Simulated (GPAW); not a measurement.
# An H-terminated Ge(111) film of 14 planes: surface electronic structure, part 3 of 3

Wanted: the bands by layer, the work function or ionisation potential, and valence spectra of an H-terminated Ge(111) film of 14 planes.

GPAW 26.7.0; DFT, PBEsol, PAW datasets of GPAW, plane waves, scalar-relativistic.

So far, gap on the k-mesh (eV): step 2 (relaxation) 0.249.

### 3. Bands by layer (continued)

From the valence-band maximum. Table of planar mean, electrostatic potential by z:

z (Å), planar mean, electrostatic potential (eV) and a bar from the least value:
```
        0        4.3 ##############################
        1        4.3 ##############################
        2        4.3 ##############################
        3        4.3 ##############################
        4        4.3 ##############################
        5        4.3 ##############################
        6        4.1 ##############################
        7        2.1 ##########################
        8       -2.7 ##################
        9      -13.0 
       10       -1.6 ####################
       11        0.2 #######################
       12      -12.9 
       13       -6.2 ############
       14        1.8 ##########################
       15      -11.8 ##
       16      -11.6 ###
       17        1.8 ##########################
       18       -6.7 ###########
       19      -13.0 
       20        0.5 #######################
       21       -1.9 ###################
       22      -12.5 #
       23       -2.7 ##################
       24        0.9 ########################
       25      -13.0 
       26       -8.0 #########
       27        1.9 ##########################
       28      -10.6 ####
       29      -12.4 #
       30        2.0 ##########################
       31        3.6 #############################
       32        4.2 ##############################
       33        4.3 ##############################
       34        4.3 ##############################
       35        4.3 ##############################
       36        4.3 ##############################
       37        4.3 ##############################
```

The DOS has structure finer than the step of the table below, so its rows give means over 0.5 eV, whole bins alone (the curve runs from -13.9 to 3.28 eV). Peaks (eV: height): -4.22: 11.5, -3.52: 10.1, -2.62: 12.7, -2.32: 12, 1.98: 13.1, 2.48: 9.60, 3.08: 12.2.

Table of DOS by E, zero at the valence-band maximum; means over each step:

```
E (eV)  DOS (states/eV/cell)
 -13.5                     0
 -13.0                0.0199
 -12.5                  1.04
 -12.0                  1.98
 -11.5                  3.88
 -11.0                  3.87
 -10.5                  6.98
 -10.0                  4.96
  -9.5                  3.51
  -9.0                  2.26
  -8.5                  1.95
  -8.0                  4.05
  -7.5                  6.62
  -7.0                  4.82
  -6.5                  2.93
  -6.0                  1.45
  -5.5                  2.20
  -5.0                  1.08
  -4.5                  4.06
  -4.0                  8.02
  -3.5                  8.96
  -3.0                  9.12
  -2.5                  11.0
  -2.0                  8.38
  -1.5                  6.89
  -1.0                  3.37
  -0.5                  2.17
   0.0                 0.471
   0.5                  1.51
   1.0                  4.16
   1.5                  6.94
   2.0                  9.03
   2.5                  6.88
   3.0                  10.5
```

Electrostatic potential energy averaged over the atom's compensation charge by atom:

```
atom  electrostatic potential energy averaged over the atom's compensation charge (eV)
  H1                                                                               -43
 Ge2                                                                              -112
 Ge3                                                                              -112
 Ge4                                                                              -112
 Ge5                                                                              -112
 Ge6                                                                              -112
 Ge7                                                                              -112
 Ge8                                                                              -112
 Ge9                                                                              -112
Ge10                                                                              -112
Ge11                                                                              -112
Ge12                                                                              -112
Ge13                                                                              -112
Ge14                                                                              -112
Ge15                                                                              -112
 H16                                                                               -43
```

States with weight above 0.08 nearest the zero at K of the zone, within the window kept, -7.9 to 3.5 eV (levels that the program groups as degenerate share a row):

```
E (eV)  weight, total  weight, top  weight, middle
 -3.55           2.00         0.66            0.10
 -2.67           2.00         0.28            0.65
 -2.66           1.00         0.05            0.29
 -2.38           2.00         0.22            0.88
 -2.37           1.00         0.04            0.33
  1.68           1.00         0.07            0.42
  1.72           2.00         0.14            0.85
  2.34           1.00         0.16            0.18
  2.46           2.00         0.38            0.26
  3.38           2.00         0.45            0.53
```

States with weight above 0.08 nearest the zero at Γ of the zone, within the window kept, -7.9 to 3.5 eV (levels that the program groups as degenerate share a row):

```
E (eV)  weight, total  weight, top  weight, middle
 -0.77           2.00         0.46            0.71
 -0.62           1.00         0.18            0.31
 -0.48           2.00         0.44            0.61
 -0.20           2.00         0.33            0.35
  0.00           2.00         0.12            0.97
  0.25           1.00         0.04            0.58
  0.36           1.00         0.13            0.17
  0.46           1.00         0.27            0.34
  0.54           1.00         0.09            0.24
  0.71           1.00         0.26            0.33
```

States with weight above 0.08 nearest the zero at M of the zone, within the window kept, -7.9 to 3.5 eV (levels that the program groups as degenerate share a row):

```
E (eV)  weight, total  weight, top  weight, middle
 -1.64           1.00         0.15            0.18
 -1.42           1.00         0.05            0.51
  0.54           1.00         0.12            0.41
  0.77           1.00         0.03            0.57
  0.88           1.00         0.12            0.26
  1.03           1.00         0.10            0.34
  1.14           1.00         0.21            0.25
  1.21           1.00         0.22            0.09
  1.44           1.00         0.14            0.45
  1.57           1.00         0.17            0.37
```

The largest force component on a free atom is 0.016 eV/Å, so the atoms are at rest for these settings too.

### 4. Outcome

| Item | Value |
| --- | --- |
| ionisation potential | 4.26 eV |
| electron affinity (Kohn–Sham) | 4.01 eV |

In words: The valence top of an H-terminated Ge(111) film of 14 planes lies 4.26 eV below the vacuum and the lowest empty level 4.01 eV. The gap on the path is direct at Γ. No level with weight over 0.3 between −3.0 and 3.0 eV at the labelled points has over 36 % of its weight in the top region and under 6 % in the middle, the test used here for a surface state; levels near these limits can still be surface states of a thicker slab. The affinity uses the Kohn–Sham gap, which is too small, so the true affinity is lower and the true ionisation potential usually higher.

What the underlying runs cost (GPAW, PBEsol, Ge7H, 16 atoms, k-mesh 6×6×1, cutoff 500 eV), all on 2 MPI ranks of Intel Xeon at 2.80GHz (Skylake/Cascade Lake), shared host:

| run | wall time |
| --- | --- |
| relaxation | 11 min |
| SCF and bands | 11 min |

[Logs are printed without paths, hosts, clocks, repeated set-up lines and the standing remarks that a program may print on its own settings, such as how far it seeks lower states.]

[Hosts, paths, dates, database ids (printed as entryN), source tags and the programs' standing remarks are cut or masked in the printed files.]

[Maps of the electrostatic potential energy from the unnamed code leave out the sawtooth potential of an applied field or a dipole correction, so their vacuum need not be flat; work functions include it.]
